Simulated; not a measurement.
**A defect in a wire: W wire along [110], 5 atoms a period, vacancy of one W**

Wanted: the relaxed defect and the transmission past it, beside the channels of the perfect wire.

Calculated with an electronic-structure code; DFT PBE, plane waves, PAW; relaxation of a wire's period, in the first sound run; inputs show where later runs differ.

### Step 1. Starting point

The cell holds 5 atoms: 5 W. Cell: a = 9.970 Å, b = 9.042 Å, c = 4.483 Å, α = 90.0°, β = 90.0°, γ = 90.0°. Vacuum lies along a and b. The structure's axis is c.

### Step 2. Relaxing the period

Band widths follow the bond lengths, so the wire is relaxed first. The atoms and the third cell vector are free; the box across stays fixed as vacuum. A Fermi-Dirac smearing is set since the result may be a metal. The pressure printed is a third of the stress's trace over the whole box, vacuum included; only the stress along the axis is relaxed.

The input, input.yaml:

```yaml
crystal:
  lattice:
    - [9.97, 0.0, 0.0]
    - [0.0, 9.042, 0.0]
    - [0.0, 0.0, 4.4830569927]
  atoms:
    - { symbol: W, position: [0.5, 0.376023004, 0.0] }
    - { symbol: W, position: [0.658976931, 0.62392485, 0.0] }
    - { symbol: W, position: [0.341023069, 0.376023004, 0.5] }
    - { symbol: W, position: [0.5, 0.62392485, 0.5] }
    - { symbol: W, position: [0.658976931, 0.376023004, 0.5] }
kpoints:
  mp_grid: { grid: [1, 1, 18] }
scf:
  occupations: { method: fermi_dirac, width: 0.05 }
hamiltonian:
  xc: pbe
relax:
  cell: { fix: [a, b, alpha, beta, gamma] }
  max_steps: 60
```

Started as:

```console
> dft run input.yaml --threads 4 --pin off --max-ram 16384MiB --backend cpu --events-out ev --progress --plain --runs-dir out
```

Numbers of over 12 decimals in the logs are rounded to 6 here.

The program printed:

```text
Engine: dft, aarch64-unknown-linux-gnu
Pseudopotentials: kind: paw
Pseudopotential: W, paw, valence charge 14, recommended cutoff 420 eV (normal), W.paw
Functional definition: PBE
  parameter kappa = 0.804
  parameter beta = 0.066725
  exchange = pbe_x(kappa = kappa, mu = beta*pi^2/3)
  correlation = pbe_c(beta = beta)
Crystal: 5 atoms, lattice volume = 404.142 Å³
Basis set: ecut = 420 eV, 7905 PW (Γ), exchange–correlation on 144×128×60 points (8 copies of the dense FFT grid, shifted against one another)
Bands: 42, of which v1, the nominal top of the filled ones, is band 35 counted from 1 (34 counted from 0)
Symmetry: 2 space group operations
Space group: Pm (ITA 6), of the structure as read, at distance tolerance 7.4e-5 Å
k-points: 10 of 18
Non-local potential: W, projectors of the file, l = 0: 3, l = 1: 2, l = 2: 2, l = 3: 1
PAW form: soft (Blöchl's): semilocal exchange-correlation on the pseudo side does not see the compensation charge
PAW one-centre angular grid: W, 590 points (default); XC on 64 Gauss nodes
Initial density: superposition of atomic densities (neutral atoms: chi_scale 0, normalization atom), corrected by the library's trained network
Initial wavefunctions: pseudopotential atomic-orbital guess
Functional: x = pbe(κ = 0.804, μ = 0.219515), c = pbe(β = 0.066725)
SCF iter   1: F=—  HF=-51906.077843 eV  |F-HF|=—  |Δ(HF+E_count)|=         —  Δρ=8.72e-3  dr2=4.49e-1  ethr=1.77e-3  ⟨swp⟩=8.5  Hψ=1756  notcnv=0
preconditioner: auto → LDOS  [metal: Δε(μ)=0.020 eV  Ē_g=2.654 eV  σ=0.050 eV  W_gap=0.10  n_scr=64 (ndim 8)  ℏωp=10.1 eV  f_vac=0.547  D(μ)=14.55/eV (n_scr^D=112)  β→1.0]
SCF iter   2: F=—  HF=-51906.048560 eV  |F-HF|=—  |Δ(HF+E_count)|=   2.93e-2  Δρ=4.38e-3  dr2=1.56e-1  ethr=6.41e-4  ⟨swp⟩=2.1  Hψ=721  notcnv=0
SCF iter   3: F=—  HF=-51906.038111 eV  |F-HF|=—  |Δ(HF+E_count)|=   1.04e-2  Δρ=1.87e-3  dr2=3.38e-2  ethr=2.22e-4  ⟨swp⟩=2.0  Hψ=640  notcnv=0
SCF iter   4: F=—  HF=-51906.036254 eV  |F-HF|=—  |Δ(HF+E_count)|=   1.86e-3  Δρ=9.69e-4  dr2=1.09e-2  ethr=4.82e-5  ⟨swp⟩=2.0  Hψ=535  notcnv=0
SCF iter   5: F=—  HF=-51906.035631 eV  |F-HF|=—  |Δ(HF+E_count)|=   6.23e-4  Δρ=3.92e-4  dr2=2.23e-3  ethr=1.55e-5  ⟨swp⟩=1.0  Hψ=420  notcnv=0
SCF iter   6: F=—  HF=-51906.035606 eV  |F-HF|=—  |Δ(HF+E_count)|=   2.42e-5  Δρ=1.78e-4  dr2=5.76e-4  ethr=3.19e-6  ⟨swp⟩=2.0  Hψ=431  notcnv=0
SCF iter   7: F=—  HF=-51906.035587 eV  |F-HF|=—  |Δ(HF+E_count)|=   1.95e-5  Δρ=7.28e-5  dr2=8.15e-5  ethr=8.23e-7  ⟨swp⟩=1.8  Hψ=468  notcnv=0
SCF iter   8: F=—  HF=-51906.035704 eV  |F-HF|=—  |Δ(HF+E_count)|=   1.17e-4  Δρ=3.62e-5  dr2=1.61e-5  ethr=1.16e-7  ⟨swp⟩=2.0  Hψ=557  notcnv=0
SCF iter   9: F=—  HF=-51906.035704 eV  |F-HF|=—  |Δ(HF+E_count)|=   3.70e-7  Δρ=1.47e-5  dr2=2.21e-6  ethr=2.30e-8  ⟨swp⟩=2.0  Hψ=494  notcnv=0
SCF iter  10: F=—  HF=-51906.035704 eV  |F-HF|=—  |Δ(HF+E_count)|=   2.64e-7  Δρ=6.57e-6  dr2=4.53e-7  ethr=3.15e-9  ⟨swp⟩=2.0  Hψ=566  notcnv=0
SCF iter  11: F=-51906.035704 eV  HF=-51906.035704 eV  |F-HF|=4.21e-8  |Δ(HF+E_count)|=   8.72e-8  Δρ=2.77e-6  dr2=7.51e-8  ethr=1.43e-10  ⟨swp⟩=5.8  Hψ=1570  notcnv=0
SCF 1 converged in 11 iterations: F = -51906.035704 eV  dr2 = 7.51e-8
  greatest PAW one-centre occupation: 1.000 electrons in one spin orbital (limit 2), on the W atom at site 0 (counted from 0), in its partial waves of l = 0
relax step   1: F+E_penalty+E_count = -51906.03570440 eV  Δ(F+E_penalty+E_count) = +0.000e0 eV  max|allowed force component| = 4.327e0 eV/Å  Δτ_max = 0.0000 Å  P = -7.816 GPa  Ω = 404.142 Å³  fix = [a, b, alpha, beta, gamma]  reactions: a -7.045, b -6.532 GPa; gamma +1.060 GPa/rad  (11 SCF iters, dr2 threshold 1.00e-7 eV, accepted)
Crystal: 5 atoms, lattice volume = 396.157 Å³
Basis set: ecut = 420 eV, 7765 PW (Γ), exchange–correlation on 144×128×60 points (8 copies of the dense FFT grid, shifted against one another)
Initial density: handed on by an earlier stage of this run
Initial wavefunctions: those handed on with the density
SCF iter   1: F=—  HF=-51909.444981 eV  |F-HF|=—  |Δ(HF+E_count)|=         —  Δρ=2.06e-2  dr2=3.87e0  ethr=3.10e-3  ⟨swp⟩=10.7  Hψ=2131  notcnv=0
preconditioner: auto → LDOS  [metal: Δε(μ)=0.072 eV  Ē_g=3.534 eV  σ=0.050 eV  W_gap=0.34  n_scr=64 (ndim 8)  ℏωp=10.2 eV  f_vac=0.585  D(μ)=8.56/eV (n_scr^D=48)  β→1.0]
SCF iter   2: F=—  HF=-51909.817704 eV  |F-HF|=—  |Δ(HF+E_count)|=   3.73e-1  Δρ=2.18e-2  dr2=6.75e0  ethr=3.10e-3  ⟨swp⟩=4.5  Hψ=1125  notcnv=0
SCF iter   3: F=—  HF=-51908.955942 eV  |F-HF|=—  |Δ(HF+E_count)|=   8.62e-1  Δρ=4.65e-3  dr2=2.48e-1  ethr=3.10e-3  ⟨swp⟩=3.0  Hψ=739  notcnv=0
SCF iter   4: F=—  HF=-51908.935660 eV  |F-HF|=—  |Δ(HF+E_count)|=   2.03e-2  Δρ=1.40e-3  dr2=1.19e-2  ethr=3.54e-4  ⟨swp⟩=2.4  Hψ=690  notcnv=0
SCF iter   5: F=—  HF=-51908.935236 eV  |F-HF|=—  |Δ(HF+E_count)|=   4.24e-4  Δρ=7.84e-4  dr2=1.13e-2  ethr=1.69e-5  ⟨swp⟩=2.3  Hψ=740  notcnv=0
SCF iter   6: F=—  HF=-51908.935033 eV  |F-HF|=—  |Δ(HF+E_count)|=   2.03e-4  Δρ=4.00e-4  dr2=2.75e-3  ethr=1.61e-5  ⟨swp⟩=1.0  Hψ=420  notcnv=0
SCF iter   7: F=—  HF=-51908.934915 eV  |F-HF|=—  |Δ(HF+E_count)|=   1.18e-4  Δρ=1.98e-4  dr2=7.94e-4  ethr=3.93e-6  ⟨swp⟩=1.7  Hψ=427  notcnv=0
SCF iter   8: F=—  HF=-51908.934880 eV  |F-HF|=—  |Δ(HF+E_count)|=   3.44e-5  Δρ=7.00e-5  dr2=8.29e-5  ethr=1.13e-6  ⟨swp⟩=1.4  Hψ=431  notcnv=0
SCF iter   9: F=—  HF=-51908.934994 eV  |F-HF|=—  |Δ(HF+E_count)|=   1.14e-4  Δρ=2.20e-5  dr2=4.56e-6  ethr=1.18e-7  ⟨swp⟩=2.0  Hψ=552  notcnv=0
SCF iter  10: F=—  HF=-51908.934995 eV  |F-HF|=—  |Δ(HF+E_count)|=   9.38e-7  Δρ=9.41e-6  dr2=8.78e-7  ethr=6.51e-9  ⟨swp⟩=2.0  Hψ=578  notcnv=0
SCF iter  11: F=-51908.934995 eV  HF=-51908.934995 eV  |F-HF|=6.88e-8  |Δ(HF+E_count)|=   6.75e-8  Δρ=3.56e-6  dr2=1.34e-7  ethr=7.14e-10  ⟨swp⟩=5.0  Hψ=1473  notcnv=0
SCF 2 converged in 11 iterations: F = -51908.934995 eV  dr2 = 1.34e-7
  greatest PAW one-centre occupation: 1.000 electrons in one spin orbital (limit 2), on the W atom at site 1 (counted from 0), in its partial waves of l = 0
relax step   2: F+E_penalty+E_count = -51908.93499513 eV  Δ(F+E_penalty+E_count) = -2.899e0 eV  max|allowed force component| = 1.640e0 eV/Å  Δτ_max = 0.1997 Å  P = -1.359 GPa  Ω = 396.157 Å³  energy of the carried Pulay correction = +5.138e-4 eV  fix = [a, b, alpha, beta, gamma]  reactions: a -0.887, b -1.005 GPa; gamma +0.449 GPa/rad  (11 SCF iters, dr2 threshold 5.00e-7 eV, accepted)
Crystal: 5 atoms, lattice volume = 380.856 Å³
Basis set: ecut = 420 eV, 7409 PW (Γ), exchange–correlation on 144×128×60 points (8 copies of the dense FFT grid, shifted against one another)
[...]
relax step  22: F+E_penalty+E_count = -51909.63850430 eV  Δ(F+E_penalty+E_count) = +5.674e-3 eV  max|allowed force component| = 3.703e-1 eV/Å  Δτ_max = 0.1342 Å  P = -0.463 GPa  Ω = 380.822 Å³  energy of the carried Pulay correction = +1.550e-3 eV  fix = [a, b, alpha, beta, gamma]  (10 SCF iters, dr2 threshold 1.65e-7 eV, rejected (line search))
relax step  23: F+E_penalty+E_count = -51909.64427369 eV  Δ(F+E_penalty+E_count) = -9.529e-5 eV  max|allowed force component| = 1.271e-1 eV/Å  Δτ_max = 0.0671 Å  P = +0.010 GPa  Ω = 381.157 Å³  energy of the carried Pulay correction = +1.527e-3 eV  fix = [a, b, alpha, beta, gamma]  reactions: a -0.086, b +0.054 GPa; gamma +0.035 GPa/rad  (14 SCF iters, accepted)
relax step  24: F+E_penalty+E_count = -51909.64532992 eV  Δ(F+E_penalty+E_count) = -1.056e-3 eV  max|allowed force component| = 3.351e-2 eV/Å  Δτ_max = 0.0062 Å  P = -0.018 GPa  Ω = 381.357 Å³  energy of the carried Pulay correction = +1.513e-3 eV  fix = [a, b, alpha, beta, gamma]  reactions: a -0.026, b -0.047 GPa; gamma +0.037 GPa/rad  (6 SCF iters, dr2 threshold 5.00e-7 eV, accepted)
relax step  25: F+E_penalty+E_count = -51909.64563606 eV  Δ(F+E_penalty+E_count) = -3.061e-4 eV  max|allowed force component| = 2.952e-2 eV/Å  Δτ_max = 0.0304 Å  P = -0.002 GPa  Ω = 381.574 Å³  energy of the carried Pulay correction = +1.498e-3 eV  fix = [a, b, alpha, beta, gamma]  reactions: a +0.032, b -0.068 GPa; gamma +0.019 GPa/rad  (9 SCF iters, dr2 threshold 7.02e-8 eV, accepted)
relax step  26: F+E_penalty+E_count = -51909.64560415 eV  Δ(F+E_penalty+E_count) = +3.191e-5 eV  max|allowed force component| = 7.522e-2 eV/Å  Δτ_max = 0.0422 Å  P = -0.096 GPa  Ω = 381.833 Å³  energy of the carried Pulay correction = +1.480e-3 eV  fix = [a, b, alpha, beta, gamma]  (9 SCF iters, dr2 threshold 5.45e-8 eV, rejected (line search))
relax step  27: F+E_penalty+E_count = -51909.64580209 eV  Δ(F+E_penalty+E_count) = -1.660e-4 eV  max|allowed force component| = 9.540e-3 eV/Å  Δτ_max = 0.0190 Å  P = -0.019 GPa  Ω = 381.769 Å³  energy of the carried Pulay correction = +1.484e-3 eV  fix = [a, b, alpha, beta, gamma]  reactions: a +0.033, b -0.077 GPa; gamma +0.024 GPa/rad  (13 SCF iters, accepted)
relax step  28: F+E_penalty+E_count = -51909.64584267 eV  Δ(F+E_penalty+E_count) = -4.058e-5 eV  max|allowed force component| = 8.332e-3 eV/Å  Δτ_max = 0.0133 Å  P = -0.027 GPa  Ω = 381.775 Å³  energy of the carried Pulay correction = +1.484e-3 eV  fix = [a, b, alpha, beta, gamma]  reactions: a +0.024, b -0.082 GPa; gamma +0.020 GPa/rad  (12 SCF iters, accepted)
relax step  29: F+E_penalty+E_count = -51909.64586915 eV  Δ(F+E_penalty+E_count) = -2.648e-5 eV  max|allowed force component| = 6.327e-3 eV/Å  Δτ_max = 0.0108 Å  P = -0.019 GPa  Ω = 381.693 Å³  energy of the carried Pulay correction = +1.490e-3 eV  fix = [a, b, alpha, beta, gamma]  reactions: a +0.030, b -0.077 GPa; gamma +0.016 GPa/rad  (12 SCF iters, accepted)
Initial wavefunctions: pseudopotential atomic-orbital guess (no wavefunctions were taken with the density)
iter 1 solved again at ethr=1.19e-6 eV; its pass at ethr=3.10e-3 eV (dr2=8.36e-4 eV) is discarded
SCF iter   1: F=—  HF=-51909.644175 eV  |F-HF|=—  |Δ(HF+E_count)|=         —  Δρ=7.70e-5  dr2=3.10e-6  ethr=1.19e-6  ⟨swp⟩=4.2  Hψ=2997  notcnv=0
eigensolver tolerance schedule: the retry pair's looser diagonalisation over-reported the residual by 269.09 of it (diagonalisation noise at 0.12 of the residual, at the tolerance the schedule requests for it); recorded, not acted on — ethr = c·dr2/N_el stays at c = 1.0e-1
preconditioner: auto → LDOS  [metal: Δε(μ)=0.040 eV  Ē_g=3.561 eV  σ=0.050 eV  W_gap=0.20  n_scr=56 (ndim 8)  ℏωp=10.4 eV  f_vac=0.578  D(μ)=7.80/eV (n_scr^D=44)  β→1.0]
SCF iter   2: F=—  HF=-51909.644315 eV  |F-HF|=—  |Δ(HF+E_count)|=   1.40e-4  Δρ=9.21e-6  dr2=2.92e-7  ethr=4.42e-9  ⟨swp⟩=2.7  Hψ=870  notcnv=0
SCF iter   3: F=—  HF=-51909.644315 eV  |F-HF|=—  |Δ(HF+E_count)|=   6.30e-8  Δρ=4.16e-6  dr2=1.75e-7  ethr=4.17e-10  ⟨swp⟩=2.7  Hψ=816  notcnv=0
SCF iter   4: F=—  HF=-51909.644315 eV  |F-HF|=—  |Δ(HF+E_count)|=   3.51e-8  Δρ=1.28e-6  dr2=6.29e-9  ethr=2.50e-10  ⟨swp⟩=2.0  Hψ=573  notcnv=0
SCF iter   5: F=—  HF=-51909.644315 eV  |F-HF|=—  |Δ(HF+E_count)|=   2.60e-9  Δρ=2.83e-7  dr2=3.68e-10  ethr=8.98e-12  ⟨swp⟩=3.1  Hψ=906  notcnv=0
SCF iter   6: F=—  HF=-51909.644315 eV  |F-HF|=—  |Δ(HF+E_count)|=  4.37e-11  Δρ=9.63e-8  dr2=7.67e-11  ethr=1.00e-12  ⟨swp⟩=6.2  Hψ=1770  notcnv=0
SCF iter   7: F=-51909.644315 eV  HF=-51909.644315 eV  |F-HF|=0.00e0  |Δ(HF+E_count)|=  1.46e-11  Δρ=2.51e-8  dr2=7.35e-12  ethr=1.00e-12  ⟨swp⟩=5.0  Hψ=1476  notcnv=0
SCF 30 converged in 7 iterations: F = -51909.644315 eV  dr2 = 7.35e-12
relax step  30: F+E_penalty+E_count = -51909.64431478 eV  Δ(F+E_penalty+E_count) = +1.554e-3 eV  max|allowed force component| = 6.369e-3 eV/Å  Δτ_max = 0.0000 Å  P = -0.018 GPa  Ω = 381.693 Å³  fix = [a, b, alpha, beta, gamma]  reactions: a +0.033, b -0.075 GPa; gamma +0.016 GPa/rad  stress off target by 1.15e-2 GPa on what of the cell is left free  SCF on the basis re-selected at this cell (its energy is not comparable with the rows above)  (7 SCF iters)
basis re-selected at this cell: Δ(F+E_penalty+E_count) = +1.554e-3 eV, ΔP = +0.001 GPa vs the last step (what re-selecting the basis moved, of the pressure what is left beyond the Pulay correction that the steps carried, after the strain that the cell walked since its last selection, with what the two solves' SCF thresholds leave and, on support functions, any second-order correction that the steps lacked; it is no m [...]
SCF converged after 7 iterations
Free energy (F): -51909.644315 eV
Harris-Foulkes:  -51909.644315 eV  (|F-HF|=0.00e0)
Internal energy: -51909.581066 eV  (E = F + TS)
E sigma→0 (E₀):  -51909.612690 eV
Entropy (-TS):   -0.063249 eV (-12.650 meV/atom)
Fermi energy:    1.725263 eV
--- Per-component energies (eV) ---
  E_band       = -1833.819097
  E_kinetic    = 2235.642484
  E_local      = -19960.814946  (includes V_loc(G=0)·N_el)
  E_nonlocal   = 22.692460
  E_hartree    = 8834.987335
  E_xc         = -1319.390434
  E_vxc        = -1173.657180  (∫ρ·V_xc dr)
  E_paw        = -42815.938429  (= ΣΔE_a)
  E_vpaw       = -627.656291  (= ΣTr[D̂ρ^β])
  E_aug_tail   = -0.000300  (compensation charges beyond the density's cutoff)
  E_ewald      = 1093.240766
  E_smearing   = -0.063249  (= −TS)
  E_closure    = 0.000000  (closes the sum)
  Σ components = -51909.644315   (vs F -51909.644315, Δ=0.00e0)
--- Forces (eV/Å), atoms counted from 1 ---
  atom   1  W     -0.00100164     0.00038233     0.00000000
  atom   2  W      0.00361210     0.00219616     0.00000000
  atom   3  W      0.00579656     0.00190953     0.00000000
  atom   4  W     -0.00636898    -0.00266202     0.00000000
  atom   5  W     -0.00203635    -0.00182891     0.00000000
  max |Σ_I F_I| component: 2.91e-6 eV/Å
--- Stress (GPa, compression-positive) ---
        0.032786      -0.015732       0.000000
       -0.015732      -0.075329       0.000000
        0.000000       0.000000      -0.011456
  P = ⅓ Tr σ = -0.0180 GPa (-0.180 kbar)
--- Relaxed structure (29 steps of the walk, 24 accepted, 1 SCFs on fresh bases) ---
  F+E_penalty+E_count = -51909.64431478 eV   max|allowed force component| = 6.369e-3 eV/Å   (the final SCF, on the basis selected at the relaxed cell)
  cell:  # Å, volume = 381.6928 Å³
    - [9.97, 0, 0.0]
    - [0, 9.042, 0.0]
    - [0.0, 0.0, 4.234034]
  atoms:
    - { symbol: W, position: [0.450003, 0.419409, 0.0] }
    - { symbol: W, position: [0.689474, 0.482532, 0.0] }
    - { symbol: W, position: [0.349678, 0.517040, 0.5] }
    - { symbol: W, position: [0.578456, 0.611021, 0.5] }
    - { symbol: W, position: [0.591366, 0.345917, 0.5] }
```

Wall time 2.3 min (4 threads of Arm Neoverse V1, shared host); peak memory 0.7 GiB.

Relaxation path (22 of 30):

| step | energy less that of the first step (eV) | largest force component (eV/Å) | pressure (GPa) | volume (Å³) |
| --- | --- | --- | --- | --- |
| 1 | 0.0000 | 4.3273 | -7.82 | 404.14 |
| 2 | -2.8993 | 1.6405 | -1.36 | 396.16 |
| 4 | -3.3763 | 1.4813 | 1.46 | 374.26 |
| 5 | -3.5448 | 0.3459 | 0.02 | 381.81 |
| 7 | -3.5540 | 0.0615 | 0.16 | 382.45 |
| 8 | -3.5543 | 0.0660 | 0.17 | 382.56 |
| 9 | -3.5549 | 0.1042 | 0.06 | 382.45 |
| 11 | -3.5661 | 0.0265 | 0.05 | 382.52 |
| 12 | -3.5671 | 0.1543 | -0.17 | 382.55 |
| 13 | -3.5822 | 0.0506 | 0.01 | 382.23 |
| 15 | -3.5885 | 0.0615 | 0.01 | 382.30 |
| 16 | -3.5919 | 0.2465 | -0.23 | 382.02 |
| 18 | -3.5969 | 0.1128 | -0.12 | 381.93 |
| 19 | -3.6011 | 0.0598 | -0.06 | 382.00 |
| 20 | -3.6039 | 0.1869 | -0.25 | 381.98 |
| 22 | -3.6028 | 0.3703 | -0.46 | 380.82 |
| 23 | -3.6086 | 0.1271 | 0.01 | 381.16 |
| 24 | -3.6096 | 0.0335 | -0.02 | 381.36 |
| 26 | -3.6099 | 0.0752 | -0.10 | 381.83 |
| 27 | -3.6101 | 0.0095 | -0.02 | 381.77 |
| 29 | -3.6102 | 0.0063 | -0.02 | 381.69 |
| 30* | -3.6086 | 0.0064 | -0.02 | 381.69 |

Relaxation steps marked * repeat the geometry before them on a plane-wave basis chosen anew for their cell, so energy and pressure can jump there. Other such steps can lie between the rows shown. Relaxation steps 4, 14, 17, 22, 26 were tried and not accepted.

The run keeps the 2 symmetry operations that it works with, so distortions that break them were not tested.

| cell as run | before | after | change |
| --- | --- | --- | --- |
| c (Å) | 4.483 | 4.234 | -5.6 % |

The atoms that moved most (Å, along periodic axes as changes of fractional coordinates times the final cell, across vacuum about the mean position):

| atom | dx | dy | dz | length |
| --- | --- | --- | --- | --- |
| W2 | 0.304 | -1.278 | 0.000 | 1.314 |
| W3 | 0.086 | 1.275 | 0.000 | 1.278 |
| W4 | 0.782 | -0.117 | 0.000 | 0.791 |
| W5 | -0.674 | -0.272 | 0.000 | 0.727 |
| W1 | -0.498 | 0.392 | 0.000 | 0.634 |

Final coordinates:

```cif
data_structure
_symmetry_space_group_name_H-M 'P 1'
_symmetry_Int_Tables_number 1
_cell_length_a 9.9700
_cell_length_b 9.0420
_cell_length_c 4.2340
_cell_angle_alpha 90.000
_cell_angle_beta 90.000
_cell_angle_gamma 90.000
_cell_volume 381.69
loop_
_atom_site_label
_atom_site_type_symbol
_atom_site_fract_x
_atom_site_fract_y
_atom_site_fract_z
_atom_site_occupancy
W1 W 0.45000 0.41941 0.00000 1
W2 W 0.68947 0.48253 0.00000 1
W3 W 0.34968 0.51704 0.50000 1
W4 W 0.57846 0.61102 0.50000 1
W5 W 0.59137 0.34592 0.50000 1
```

Numbers from this step:

```yaml
energy_at_zero_smearing: -51909.6127 eV
cell_length_along_the_wire: 4.234 Å
```

The cell's length comes to 4.234 Å with spin left out.

(Continued in part 2 of 4.)

[Logs are printed without paths, hosts, clocks, repeated set-up lines and the standing remarks that a program may print on its own settings, such as how far it seeks lower states.]

[Hosts, paths, dates, database ids (printed as entryN), source tags and the programs' standing remarks are cut or masked in the printed files.]
